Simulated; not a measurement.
# Calculated records

### Simulated STM of Ru(0001)-(2x2)-Te, fcc site

The cell holds 17 atoms: 16 Ru and 1 Te. Its edges and angles: a = 5.400 Å, b = 5.400 Å, c = 25.856 Å, α = 90.0°, β = 90.0°, γ = 60.0°. Vacuum lies along c.

- method: plane-wave DFT, PBE, built-in PAW; Tersoff-Hamann images (and 1 further level or step)
- program: unnamed code
- settings of one run: cutoff 420 eV, 12×12×1 k-mesh, Fermi-Dirac occupations, smearing width 0.05 eV, surface Ru(0001)-(2x2)-Te, fcc site, biases (-0.2, -0.7, -1.5, 0.2, 0.7, 1.5) V, heights (3, 5) Å
- cost: 4 runs, 14 min in all on 4 threads of Arm Neoverse N1, shared host (the runs of this entry)
- notes: The program’s warnings: xc potential rough in thin density. The in-plane cell was held at the value typed in, not relaxed. Spin-orbit coupling is left out, which matters for the bands of elements this heavy.
- work function: 4.51 eV
- filled states, sample bias -0.2 V, setpoint the mean density at 3 Å: corrugation 1.0 Å, highest over Te
- filled states, sample bias -0.2 V, setpoint the mean density at 5 Å: corrugation 0.39 Å, highest over Te
- filled states, sample bias -0.7 V, setpoint the mean density at 3 Å: corrugation 1.3 Å, highest over Te
- filled states, sample bias -0.7 V, setpoint the mean density at 5 Å: corrugation 0.56 Å, highest over Te
- filled states, sample bias -1.5 V, setpoint the mean density at 3 Å: corrugation 1.2 Å, highest over Te
- filled states, sample bias -1.5 V, setpoint the mean density at 5 Å: corrugation 0.54 Å, highest over Te
- empty states, sample bias +0.2 V, setpoint the mean density at 3 Å: corrugation 1.1 Å, highest over Te
- empty states, sample bias +0.2 V, setpoint the mean density at 5 Å: corrugation 0.48 Å, highest over Te
- empty states, sample bias +0.7 V, setpoint the mean density at 3 Å: corrugation 1.0 Å, highest over Te
- empty states, sample bias +0.7 V, setpoint the mean density at 5 Å: corrugation 0.40 Å, highest over Te
- empty states, sample bias +1.5 V, setpoint the mean density at 3 Å: corrugation 1.0 Å, highest over Te
- empty states, sample bias +1.5 V, setpoint the mean density at 5 Å: corrugation 0.37 Å, highest over Te

The bright spots lie over Te in the filled states and over Te in the empty states, with corrugations from 0.37 to 1.3 Å. Between 3 and 5 Å the density falls as exp(−2κz) with κ from 1.08 to 1.29 Å⁻¹, so the current drops by a factor of 8.6 to 13 per ångström.

[Hosts, paths, dates, database ids (printed as entryN), source tags and the programs' standing remarks are cut or masked in the printed files.]
